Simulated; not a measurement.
## Phonons of GaCuSe2 (I-42d) against volume

Aim: how do the optical modes of GaCuSe2 (I-42d) move with volume?

Program: an electronic-structure code. Level of theory: DFT PBEsol, scalar-relativistic, plane waves, PAW; PAW set soft_1. Results are calculated unless marked as measured.

**1. Set-up**

Symmetry: I-42d, No. 122, tetragonal system. The conventional cell has a = 5.619 Å, b = 5.619 Å, c = 11.026 Å, α = 90.00°, β = 90.00°, γ = 90.00°. Cu has 4 Se at 2.42 Å nearest. Nearest to Ga lie 4 Se at 2.42 Å. Nearest to Se lie 2 Ga at 2.42 Å and 2 Cu at 2.42 Å. Farther neighbours and most contacts between anions are not listed.

**2. Relaxation**

Harmonic phonons are second derivatives at a point where the forces vanish, and they are wanted at zero stress, so atoms and cell are relaxed first.

input.yaml

```yaml
crystal:
  lattice:
    - [-2.80955, 2.80955, 5.513]
    - [2.80955, -2.80955, 5.513]
    - [2.80955, 2.80955, -5.513]
  atoms:
    - { symbol: Cu, position: [0.0, 0.0, 0.0] }
    - { symbol: Cu, position: [0.75, 0.25, 0.5] }
    - { symbol: Ga, position: [0.5, 0.5, 0.0] }
    - { symbol: Ga, position: [0.25, 0.75, 0.5] }
    - { symbol: Se, position: [0.375, 0.37562, 0.50062] }
    - { symbol: Se, position: [0.62438, 0.125, 0.99938] }
    - { symbol: Se, position: [0.875, 0.87438, 0.49938] }
    - { symbol: Se, position: [0.12562, 0.625, 0.00062] }
kpoints:
  mp_grid: { grid: [8, 8, 8] }
hamiltonian:
  xc: pbesol
  pseudopotentials: { kind: paw, paw: { folder: soft_1 }, xc_functional: pbe }
scf:
  occupations: { method: gaussian, width: 0.01 }
output:
  forces: true
  stress: true
  eigenvalues: true
  write_density: true
  write_potential: true
  elf: true
  volumetric_format: npy
relax:
  adjacent_minimum: "off"
  f_tol: 0.005
  max_steps: 80
  cell: { stress_tol: 0.05 }
```

Started as:

```console
$ dft run input.yaml --threads 4 --pin off --max-ram 16384MiB --backend cpu --events-out ev --progress --plain --runs-dir out
```

Numbers of over 12 decimals in the logs are rounded to 6 here.

What it wrote:

```text
Engine: dft, aarch64-unknown-linux-gnu
Pseudopotentials: kind: paw
Pseudopotential: Cu, paw, valence charge 19, recommended cutoff 420 eV (normal), soft_1/Cu.paw
Pseudopotential: Ga, paw, valence charge 13, recommended cutoff 420 eV (normal), soft_1/Ga.paw
Pseudopotential: Se, paw, valence charge 16, recommended cutoff 420 eV (normal), soft_1/Se.paw
Functional definition: PBEsol
  exchange = pbesol_x
  correlation = pbesol_c
Crystal: 8 atoms, lattice volume = 174.069 Å³
Basis set: ecut = 420 eV, 3451 PW (Γ), exchange–correlation on 96×96×96 points (8 copies of the dense FFT grid, shifted against one another)
Bands: 77, of which v1, the nominal top of the filled ones, is band 64 counted from 1 (63 counted from 0)
Symmetry: 8 space group operations
Space group: I-42d (ITA 122), of the structure as read, at distance tolerance 5.6e-5 Å
k-points: 59 of 512 (time reversal used)
Non-local potential: Cu, projectors of the file, l = 0: 3, l = 1: 2, l = 2: 3, l = 3: 1
Non-local potential: Ga, projectors of the file, l = 0: 2, l = 1: 2, l = 2: 3, l = 3: 1
Non-local potential: Se, projectors of the file, l = 0: 2, l = 1: 2, l = 2: 3, l = 3: 1
PAW form: soft (Blöchl's): semilocal exchange-correlation on the pseudo side does not see the compensation charge
PAW frozen core: Cu, regenerated for the run's functional, and the local potential with it (the file was generated under x = pbe(κ = 0.804, μ = 0.219515), c = pbe(β = 0.066725))
PAW frozen core: Ga, regenerated for the run's functional, and the local potential with it (the file was generated under x = pbe(κ = 0.804, μ = 0.219515), c = pbe(β = 0.066725))
PAW frozen core: Se, regenerated for the run's functional, and the local potential with it (the file was generated under x = pbe(κ = 0.804, μ = 0.219515), c = pbe(β = 0.066725))
PAW one-centre angular grid: Cu, 590 points (default); XC on 64 Gauss nodes
PAW one-centre angular grid: Ga, 590 points (default); XC on 64 Gauss nodes
PAW one-centre angular grid: Se, 590 points (default); XC on 64 Gauss nodes
Initial density: superposition of atomic densities (chi_scale 0.1, normalization cell, long waves kept (reshape's long-wave potential 0.00 eV rms))
Initial wavefunctions: pseudopotential atomic-orbital guess
Functional: x = pbesol(κ = 0.804, μ = 0.123457), c = pbesol(β = 0.046)
SCF iter   1: F=—  HF=-42365.558120 eV  |F-HF|=—  |Δ(HF+E_count)|=         —  Δρ=5.36e-2  dr2=3.76e0  ethr=3.10e-3  ⟨swp⟩=5.2  Hψ=15248  notcnv=0
preconditioner: auto → Resta (q_TF=auto, 2.592 Å⁻¹)  ε∞=4.5  [insulator: Δε(μ)=0.457 eV  Ē_g=12.826 eV  σ=0.010 eV  W_gap=1.00  n_scr=60 (ndim 8)  ℏωp=23.9 eV  f_vac=0.054  D(μ)=0.00/eV (n_scr^D=0)  ε∞_Penn≈4.5]
SCF iter   2: F=—  HF=-42364.788022 eV  |F-HF|=—  |Δ(HF+E_count)|=   7.70e-1  Δρ=4.05e-2  dr2=1.52e0  ethr=2.94e-3  ⟨swp⟩=2.7  Hψ=8156  notcnv=0  defer=429
SCF iter   3: F=—  HF=-42364.681664 eV  |F-HF|=—  |Δ(HF+E_count)|=   1.06e-1  Δρ=2.67e-2  dr2=9.26e-1  ethr=1.19e-3  ⟨swp⟩=2.0  Hψ=9380  notcnv=0  defer=422
SCF iter   4: F=—  HF=-42364.432446 eV  |F-HF|=—  |Δ(HF+E_count)|=   2.49e-1  Δρ=9.90e-3  dr2=1.04e-1  ethr=7.23e-4  ⟨swp⟩=2.1  Hψ=6405  notcnv=0  defer=425
SCF iter   5: F=—  HF=-42364.432473 eV  |F-HF|=—  |Δ(HF+E_count)|=   2.70e-5  Δρ=3.21e-3  dr2=1.20e-2  ethr=8.15e-5  ⟨swp⟩=2.2  Hψ=6600  notcnv=0  defer=425
SCF iter   6: F=—  HF=-42364.429141 eV  |F-HF|=—  |Δ(HF+E_count)|=   3.33e-3  Δρ=9.12e-4  dr2=1.74e-3  ethr=9.34e-6  ⟨swp⟩=2.1  Hψ=6587  notcnv=0  defer=425
SCF iter   7: F=—  HF=-42364.429802 eV  |F-HF|=—  |Δ(HF+E_count)|=   6.61e-4  Δρ=5.58e-4  dr2=5.64e-4  ethr=1.36e-6  ⟨swp⟩=2.0  Hψ=6584  notcnv=0  defer=425
SCF iter   8: F=—  HF=-42364.429925 eV  |F-HF|=—  |Δ(HF+E_count)|=   1.23e-4  Δρ=2.27e-4  dr2=5.51e-5  ethr=4.40e-7  ⟨swp⟩=2.0  Hψ=7761  notcnv=0  defer=425
SCF iter   9: F=—  HF=-42364.429896 eV  |F-HF|=—  |Δ(HF+E_count)|=   2.93e-5  Δρ=3.89e-5  dr2=2.13e-6  ethr=4.30e-8  ⟨swp⟩=2.0  Hψ=5526  notcnv=0  defer=425
SCF iter  10: F=—  HF=-42364.429899 eV  |F-HF|=—  |Δ(HF+E_count)|=   2.62e-6  Δρ=1.08e-5  dr2=1.52e-7  ethr=1.66e-9  ⟨swp⟩=2.0  Hψ=5952  notcnv=0  defer=425
SCF iter  11: F=-42364.429899 eV  HF=-42364.429899 eV  |F-HF|=1.40e-9  |Δ(HF+E_count)|=   8.20e-8  Δρ=1.31e-6  dr2=2.61e-9  ethr=7.81e-11  ⟨swp⟩=13.6  Hψ=33924  notcnv=0
SCF 1 converged in 11 iterations: F = -42364.429899 eV  dr2 = 2.61e-9
  greatest PAW one-centre occupation: 1.000 electrons in one spin orbital (limit 2), on the Cu atom at site 1 (counted from 0), in its partial waves of l = 0
relax step   1: F+E_penalty+E_count = -42364.42989880 eV  Δ(F+E_penalty+E_count) = +0.000e0 eV  max|allowed force component| = 4.331e-1 eV/Å  Δτ_max = 0.0000 Å  P = -0.670 GPa  Ω = 174.069 Å³  (11 SCF iters, dr2 threshold 1.00e-7 eV, accepted)
Crystal: 8 atoms, lattice volume = 172.777 Å³
Initial density: handed on by an earlier stage of this run
Initial wavefunctions: those handed on with the density
iter 1 solved again at ethr=1.32e-5 eV; its pass at ethr=3.10e-3 eV (dr2=1.69e-2 eV) is discarded
SCF iter   1: F=—  HF=-42364.476340 eV  |F-HF|=—  |Δ(HF+E_count)|=         —  Δρ=4.16e-3  dr2=1.93e-2  ethr=1.32e-5  ⟨swp⟩=2.6  Hψ=19661  notcnv=0
preconditioner: auto → Resta (q_TF=auto, 2.595 Å⁻¹)  ε∞=4.9  [insulator: Δε(μ)=0.091 eV  Ē_g=12.215 eV  σ=0.010 eV  W_gap=1.00  n_scr=60 (ndim 8)  ℏωp=24.0 eV  f_vac=0.113  D(μ)=0.00/eV (n_scr^D=0)  ε∞_Penn≈4.9]
SCF iter   2: F=—  HF=-42364.475115 eV  |F-HF|=—  |Δ(HF+E_count)|=   1.23e-3  Δρ=3.33e-3  dr2=1.12e-2  ethr=1.32e-5  ⟨swp⟩=2.9  Hψ=9252  notcnv=0
SCF iter   3: F=—  HF=-42364.472695 eV  |F-HF|=—  |Δ(HF+E_count)|=   2.42e-3  Δρ=1.34e-3  dr2=1.83e-3  ethr=8.73e-6  ⟨swp⟩=2.0  Hψ=8989  notcnv=0
SCF iter   4: F=—  HF=-42364.472430 eV  |F-HF|=—  |Δ(HF+E_count)|=   2.65e-4  Δρ=3.33e-4  dr2=1.02e-4  ethr=1.43e-6  ⟨swp⟩=2.0  Hψ=6462  notcnv=0
SCF iter   5: F=—  HF=-42364.472461 eV  |F-HF|=—  |Δ(HF+E_count)|=   3.09e-5  Δρ=1.26e-4  dr2=1.71e-5  ethr=7.97e-8  ⟨swp⟩=2.0  Hψ=8610  notcnv=0
SCF iter   6: F=—  HF=-42364.472448 eV  |F-HF|=—  |Δ(HF+E_count)|=   1.25e-5  Δρ=2.81e-5  dr2=1.42e-6  ethr=1.34e-8  ⟨swp⟩=2.0  Hψ=6665  notcnv=0
SCF iter   7: F=-42364.472449 eV  HF=-42364.472449 eV  |F-HF|=6.67e-8  |Δ(HF+E_count)|=   7.42e-7  Δρ=1.56e-5  dr2=3.69e-7  ethr=6.25e-10  ⟨swp⟩=9.3  Hψ=39367  notcnv=0
SCF 2 converged in 7 iterations: F = -42364.472449 eV  dr2 = 3.69e-7
relax step   2: F+E_penalty+E_count = -42364.47244903 eV  Δ(F+E_penalty+E_count) = -4.255e-2 eV  max|allowed force component| = 1.515e-1 eV/Å  Δτ_max = 0.0319 Å  P = -0.337 GPa  Ω = 172.777 Å³  energy of the carried Pulay correction = +3.673e-4 eV  (7 SCF iters, dr2 threshold 8.00e-7 eV, accepted)
Crystal: 8 atoms, lattice volume = 171.898 Å³
Basis set: ecut = 420 eV, 3411 PW (Γ), exchange–correlation on 96×96×96 points (8 copies of the dense FFT grid, shifted against one another)
iter 1 solved again at ethr=3.31e-6 eV; its pass at ethr=3.10e-3 eV (dr2=4.24e-3 eV) is discarded
SCF iter   1: F=—  HF=-42364.480481 eV  |F-HF|=—  |Δ(HF+E_count)|=         —  Δρ=2.05e-3  dr2=4.69e-3  ethr=3.31e-6  ⟨swp⟩=3.0  Hψ=19022  notcnv=0
preconditioner: auto → Resta (q_TF=auto, 2.597 Å⁻¹)  ε∞=4.9  [insulator: Δε(μ)=0.105 eV  Ē_g=12.241 eV  σ=0.010 eV  W_gap=1.00  n_scr=60 (ndim 8)  ℏωp=24.0 eV  f_vac=0.112  D(μ)=0.00/eV (n_scr^D=0)  ε∞_Penn≈4.9]
SCF iter   2: F=—  HF=-42364.480273 eV  |F-HF|=—  |Δ(HF+E_count)|=   2.08e-4  Δρ=1.69e-3  dr2=2.87e-3  ethr=3.31e-6  ⟨swp⟩=2.1  Hψ=9090  notcnv=0
SCF iter   3: F=—  HF=-42364.479651 eV  |F-HF|=—  |Δ(HF+E_count)|=   6.22e-4  Δρ=6.28e-4  dr2=4.05e-4  ethr=2.24e-6  ⟨swp⟩=2.0  Hψ=8968  notcnv=0
SCF iter   4: F=—  HF=-42364.479541 eV  |F-HF|=—  |Δ(HF+E_count)|=   1.10e-4  Δρ=1.55e-4  dr2=2.44e-5  ethr=3.17e-7  ⟨swp⟩=2.0  Hψ=6472  notcnv=0
SCF iter   5: F=—  HF=-42364.479561 eV  |F-HF|=—  |Δ(HF+E_count)|=   2.02e-5  Δρ=6.35e-5  dr2=4.80e-6  ethr=1.91e-8  ⟨swp⟩=2.0  Hψ=7871  notcnv=0
SCF iter   6: F=-42364.479558 eV  HF=-42364.479558 eV  |F-HF|=2.49e-7  |Δ(HF+E_count)|=   3.44e-6  Δρ=1.44e-5  dr2=4.46e-7  ethr=6.25e-10  ⟨swp⟩=7.2  Hψ=32963  notcnv=0
SCF 3 converged in 6 iterations: F = -42364.479558 eV  dr2 = 4.46e-7
relax step   3: F+E_penalty+E_count = -42364.47955788 eV  Δ(F+E_penalty+E_count) = -7.109e-3 eV  max|allowed force component| = 2.885e-2 eV/Å  Δτ_max = 0.0142 Å  P = -0.026 GPa  Ω = 171.898 Å³  energy of the carried Pulay correction = +6.188e-4 eV  (6 SCF iters, dr2 threshold 8.00e-7 eV, accepted)
[...]
relax step   4: F+E_penalty+E_count = -42364.47988799 eV  Δ(F+E_penalty+E_count) = -3.301e-4 eV  max|allowed force component| = 7.170e-4 eV/Å  Δτ_max = 0.0035 Å  P = +0.001 GPa  Ω = 171.810 Å³  energy of the carried Pulay correction = +6.440e-4 eV  (6 SCF iters, dr2 threshold 5.20e-8 eV, accepted)
Initial wavefunctions: pseudopotential atomic-orbital guess (no wavefunctions were taken with the density)
iter 1 solved again at ethr=9.26e-8 eV; its pass at ethr=3.10e-3 eV (dr2=1.19e-4 eV) is discarded
SCF iter   1: F=—  HF=-42364.479283 eV  |F-HF|=—  |Δ(HF+E_count)|=         —  Δρ=2.42e-5  dr2=2.86e-7  ethr=9.26e-8  ⟨swp⟩=3.0  Hψ=29177  notcnv=0
preconditioner: auto → Resta (q_TF=auto, 2.598 Å⁻¹)  ε∞=4.9  [insulator: Δε(μ)=0.121 eV  Ē_g=12.246 eV  σ=0.010 eV  W_gap=1.00  n_scr=60 (ndim 8)  ℏωp=24.0 eV  f_vac=0.113  D(μ)=0.00/eV (n_scr^D=0)  ε∞_Penn≈4.9]
SCF iter   2: F=—  HF=-42364.479236 eV  |F-HF|=—  |Δ(HF+E_count)|=   4.64e-5  Δρ=6.08e-5  dr2=3.64e-6  ethr=2.24e-10  ⟨swp⟩=2.1  Hψ=8336  notcnv=0
SCF iter   3: F=—  HF=-42364.479237 eV  |F-HF|=—  |Δ(HF+E_count)|=   5.93e-7  Δρ=5.50e-5  dr2=3.17e-6  ethr=2.24e-10  ⟨swp⟩=3.0  Hψ=8907  notcnv=0
SCF iter   4: F=—  HF=-42364.479236 eV  |F-HF|=—  |Δ(HF+E_count)|=   9.32e-7  Δρ=2.21e-6  dr2=3.87e-9  ethr=2.24e-10  ⟨swp⟩=2.0  Hψ=8319  notcnv=0
SCF iter   5: F=—  HF=-42364.479236 eV  |F-HF|=—  |Δ(HF+E_count)|=   9.05e-9  Δρ=2.02e-6  dr2=3.42e-9  ethr=3.02e-12  ⟨swp⟩=2.0  Hψ=6667  notcnv=0
SCF iter   6: F=—  HF=-42364.479236 eV  |F-HF|=—  |Δ(HF+E_count)|=   7.08e-9  Δρ=5.77e-7  dr2=5.49e-10  ethr=2.67e-12  ⟨swp⟩=2.0  Hψ=8319  notcnv=0
SCF iter   7: F=—  HF=-42364.479236 eV  |F-HF|=—  |Δ(HF+E_count)|=  3.64e-11  Δρ=2.61e-7  dr2=9.13e-11  ethr=1.00e-12  ⟨swp⟩=2.0  Hψ=7136  notcnv=0
SCF iter   8: F=-42364.479236 eV  HF=-42364.479236 eV  |F-HF|=2.18e-11  |Δ(HF+E_count)|=  8.00e-11  Δρ=9.44e-8  dr2=1.83e-11  ethr=1.00e-12  ⟨swp⟩=6.0  Hψ=21897  notcnv=0
SCF 5 converged in 8 iterations: F = -42364.479236 eV  dr2 = 1.83e-11
relax step   5: F+E_penalty+E_count = -42364.47923579 eV  Δ(F+E_penalty+E_count) = +6.522e-4 eV  max|allowed force component| = 6.473e-4 eV/Å  Δτ_max = 0.0000 Å  P = +0.001 GPa  Ω = 171.810 Å³  stress off target by 5.45e-3 GPa  SCF on the basis re-selected at this cell (its energy is not comparable with the rows above)  (8 SCF iters)
basis re-selected at this cell: Δ(F+E_penalty+E_count) = +6.522e-4 eV, ΔP = +0.000 GPa vs the last step (what re-selecting the basis moved, of the pressure what is left beyond the Pulay correction that the steps carried, after the strain that the cell walked since its last selection, with what the two solves' SCF thresholds leave and, on support functions, any second-order correction that the steps lacked; it is no m [...]
SCF converged after 8 iterations
Free energy (F): -42364.479236 eV
Harris-Foulkes:  -42364.479236 eV  (|F-HF|=2.18e-11)
Internal energy: -42364.479236 eV  (E = F + TS)
E sigma→0 (E₀):  -42364.479236 eV
Fermi energy:    8.664031 eV
--- Per-component energies (eV) ---
  E_band       = -2655.353411
  E_kinetic    = 1190.757441
  E_local      = -25648.473576  (includes V_loc(G=0)·N_el)
  E_nonlocal   = 202.143111
  E_hartree    = 12658.396055
  E_xc         = -599.425423
  E_vxc        = -649.132022  (∫ρ·V_xc dr)
  E_paw        = -15816.439577  (= ΣΔE_a)
  E_vpaw       = -3067.440462  (= ΣTr[D̂ρ^β])
  E_aug_tail   = -0.000006  (compensation charges beyond the density's cutoff)
  E_ewald      = -14357.609431
  E_core_change = 6.172171  (= ΣΔE_core)
  E_smearing   = -0.000000  (= −TS)
  E_closure    = -0.000000  (closes the sum)
  Σ components = -42364.479236   (vs F -42364.479236, Δ=0.00e0)
--- Forces (eV/Å), atoms counted from 1 ---
  atom   1  Cu     0.00000000     0.00000000     0.00000000
  atom   2  Cu     0.00000000    -0.00000000     0.00000000
  atom   3  Ga    -0.00000000    -0.00000000     0.00000000
  atom   4  Ga    -0.00000000     0.00000000     0.00000000
  atom   5  Se     0.00064731     0.00000000     0.00000000
  atom   6  Se     0.00000000    -0.00064731    -0.00000000
  atom   7  Se    -0.00064731     0.00000000    -0.00000000
  atom   8  Se    -0.00000000     0.00064731     0.00000000
  max |Σ_I F_I| component: 2.63e-17 eV/Å
--- Stress (GPa, compression-positive) ---
       -0.000535      -0.000000       0.000000
       -0.000000      -0.000535      -0.000000
        0.000000      -0.000000       0.005450
  P = ⅓ Tr σ = 0.0015 GPa (0.015 kbar)
--- Band table (eV; the first three rows and the last of 59) ---
  k-point 0: bands = [... 60 lower, 6.8817, 8.5120, 8.5120, 8.6035, 8.7246, 10.3717, 10.6887, 12.4847, ... 9 higher]
  k-point 1: bands = [... 60 lower, 6.9765, 7.6336, 8.3649, 8.4696, 9.6324, 10.5807, 11.1954, 12.3170, ... 9 higher]
  k-point 2: bands = [... 60 lower, 7.1526, 7.2428, 7.8993, 8.3474, 10.2250, 10.6624, 11.7188, 12.1126, ... 9 higher]
  k-point 58: bands = [... 60 lower, 7.2939, 7.2939, 7.6128, 7.6128, 10.3006, 10.3006, 10.3720, 10.3720, ... 9 higher]
--- Relaxed structure (4 steps of the walk, 4 accepted, 1 SCFs on fresh bases) ---
  F+E_penalty+E_count = -42364.47923579 eV   max|allowed force component| = 6.473e-4 eV/Å   (the final SCF, on the basis selected at the relaxed cell)
  cell:  # Å, volume = 171.8099 Å³
    - [-2.785078, 2.785078, 5.537495]
    - [2.785078, -2.785078, 5.537495]
    - [2.785078, 2.785078, -5.537495]
  atoms:
    - { symbol: Cu, position: [-1.5435954832418116e-19, 1.5435954832418094e-19, 0] }
    - { symbol: Cu, position: [0.750000, 0.250000, 0.500000] }
    - { symbol: Ga, position: [0.5, 0.5, 0] }
    - { symbol: Ga, position: [0.250000, 0.750000, 0.500000] }
    - { symbol: Se, position: [0.375, 0.366802, 0.491802] }
    - { symbol: Se, position: [0.633198, 0.125000, 1.008198] }
    - { symbol: Se, position: [0.875000, 0.883198, 0.508198] }
    - { symbol: Se, position: [0.116802, 0.625000, -0.00819784] }
```

The job ended after 2 min (4 threads of Arm Neoverse V2, shared host; peak memory 1.1 GiB).

The steps of the relaxation:

| step | energy less that of the first step (eV) | largest force component (eV/Å) | pressure (GPa) | volume (Å³) |
| --- | --- | --- | --- | --- |
| 1 | 0.0000 | 0.4331 | -0.67 | 174.07 |
| 2 | -0.0425 | 0.1515 | -0.34 | 172.78 |
| 3 | -0.0497 | 0.0289 | -0.03 | 171.90 |
| 4 | -0.0500 | 0.0007 | 0.00 | 171.81 |
| 5* | -0.0493 | 0.0006 | 0.00 | 171.81 |

Relaxation steps marked * repeat the geometry before them on a plane-wave basis chosen anew for their cell, so energy and pressure can jump there.

Forces are held to the 8 operations that the run works with; a distortion that breaks them can't arise in this run.

| conventional cell, symmetrised | before | after | change |
| --- | --- | --- | --- |
| a (Å) | 5.619 | 5.570 | -0.9 % |
| b (Å) | 5.619 | 5.570 | -0.9 % |
| c (Å) | 11.026 | 11.075 | +0.4 % |
| volume (Å³/atom) | 21.76 | 21.48 | -1.3 % |

The atoms that moved most (Å, as changes of fractional coordinates times the final cell):

| atom | dx | dy | dz | length |
| --- | --- | --- | --- | --- |
| Se6 | 0.000 | 0.049 | 0.000 | 0.049 |
| Se5 | -0.049 | 0.000 | 0.000 | 0.049 |
| Se7 | 0.049 | 0.000 | 0.000 | 0.049 |
| Se8 | 0.000 | -0.049 | 0.000 | 0.049 |

This step gave:

| Quantity | Value |
| --- | --- |
| pressure | 0.001460 GPa |
| gap on the k-mesh | 0.1211 eV |
| volume per atom | 21.48 Å³ |

ELF in the ac plane of the conventional cell at fractional y = 0.000, with atoms of Cu and Ga within 0.2 Å of it. It is the smooth field of the valence electrons, not physical close to the nuclei.

Ten even steps from '0' (0.01) to '9' (0.58), each cell a mean:
```
632321000023224
223553101245422
235885322478742
135774322367642
012442232234310
001222396222100
001232374223200
014553222246520
236885322478753
346775212467754
234542100135542
113320000013420
024431000024430
345753101246643
357876323578754
135776444577642
012464322455310
000243110343100
001244211343100
013565433466421
236886434678742
235775312467632
322443100244322
932221000012227
```
Columns run along a (5.6 Å), rows up along c (11.1 Å), edges of the conventional cell, whose origin can differ from the input's. Atoms in or near the plane, at fractional coordinates: Cu at (0.00, 0.00), Cu at (0.50, 0.75), Ga at (0.00, 0.50), Ga at (0.50, 0.25).

Valence density in the ac plane of the conventional cell at fractional y = 0.000, with atoms of Cu and Ga within 0.2 Å of it. It is the smooth field of the valence electrons, not physical close to the nuclei.

Values in e/Å³, 24 rows by 15 columns, each cell a mean:
```
27  6  1  0  0  0  0  0  0  0  0  0  0  2 17
 2  1  0  0  0  0  0  0  0  0  0  0  0  0  1
 0  0  0  0  0  0  0  0  0  0  0  0  0  0  0
 0  0  0  0  0  0  0  0  0  0  0  0  0  0  0
 0  0  0  0  0  0  2  5  3  1  0  0  0  0  0
 0  0  0  0  0  1 11 47 26  3  0  0  0  0  0
 0  0  0  0  0  1  7 29 16  2  0  0  0  0  0
 0  0  0  0  0  0  1  2  1  0  0  0  0  0  0
 0  0  0  0  0  0  0  0  0  0  0  0  0  0  0
 0  0  0  0  0  0  0  0  0  0  0  0  0  0  0
 3  1  0  0  0  0  0  0  0  0  0  0  0  1  2
29  6  1  0  0  0  0  0  0  0  0  0  0  2 18
17  4  0  0  0  0  0  0  0  0  0  0  0  1 10
 1  1  0  0  0  0  0  0  0  0  0  0  0  0  1
 0  0  0  0  0  0  0  0  0  0  0  0  0  0  0
 0  0  0  0  0  0  0  0  0  0  0  0  0  0  0
 0  0  0  0  0  0  1  3  2  1  0  0  0  0  0
 0  0  0  0  0  1  6 30 16  2  0  0  0  0  0
 0  0  0  0  0  1  4 18 10  1  0  0  0  0  0
 0  0  0  0  0  0  1  1  1  0  0  0  0  0  0
 0  0  0  0  0  0  0  0  0  0  0  0  0  0  0
 0  0  0  0  0  0  0  0  0  0  0  0  0  0  0
 5  2  0  0  0  0  0  0  0  0  0  0  0  1  4
47 10  1  0  0  0  0  0  0  0  0  0  0  3 28
```
Columns run along a (5.6 Å), rows up along c (11.1 Å), edges of the conventional cell, whose origin can differ from the input's. Atoms in or near the plane, at fractional coordinates: Cu at (0.00, 0.00), Cu at (0.50, 0.75), Ga at (0.00, 0.50), Ga at (0.50, 0.25).

Electrostatic potential energy in the ac plane of the conventional cell at fractional y = 0.000, with atoms of Cu and Ga within 0.2 Å of it. With pseudopotentials it is smooth inside the atoms' cores, unlike the true potential.

Ten even steps from '_' (-42 eV) to '@' (22 eV), each cell a mean:
```
__..**%%%%%%%%%%%%%%%%%%##--__
==**##%%%%%%%%%%%%%%%%%%%%**==
%%%%%%%%%%%%%%%%%%%%%%%%%%%%%%
%%%%%%%%%%%%######%%%%%%%%%%%%
%%%%%%%%%%##==..::++##%%%%%%%%
%%%%%%%%##++______::##%%%%%%%%
%%%%%%%%%%++..____--##%%%%%%%%
%%%%%%%%%%##++==++##%%%%%%%%%%
%%%%%%%%%%%%%%%%%%%%%%%%%%%%%%
######%%%%%%%%%%%%%%%%%%%%####
%%****##%%%%%%%%%%%%%%%%##**##
@@@@**##%%%%%%%%%%%%%%%%**##@@
@@%%**##%%%%%%%%%%%%%%%%**##@@
****##%%%%%%%%%%%%%%%%%%##****
####%%%%%%%%%%%%%%%%%%%%%%####
%%%%%%%%%%##########%%%%%%%%%%
%%%%%%%%##**##%%##**##%%%%%%%%
%%%%%%%%##**@@@@@@##**%%%%%%%%
%%%%%%%%##**%%@@@@####%%%%%%%%
%%%%%%%%####********##%%%%%%%%
%%%%%%%%%%%%######%%%%%%%%%%%%
####%%%%%%%%%%%%%%%%%%%%%%####
::==##%%%%%%%%%%%%%%%%%%##++::
____++%%%%%%%%%%%%%%%%%%##::__
```
Columns run along a (5.6 Å; values clipped at the 3rd and 97th percentile), rows up along c (11.1 Å), edges of the conventional cell, whose origin can differ from the input's. Atoms in or near the plane, at fractional coordinates: Cu at (0.00, 0.00), Cu at (0.50, 0.75), Ga at (0.00, 0.50), Ga at (0.50, 0.25).

In this step the volume went from 21.76 to 21.48 Å³/atom.

(Continued in part 2 of 3.)

[Logs are printed without paths, hosts, clocks, repeated set-up lines and the standing remarks that a program may print on its own settings, such as how far it seeks lower states.]

[Hosts, paths, dates, database ids (printed as entryN), source tags and the programs' standing remarks are cut or masked in the printed files.]
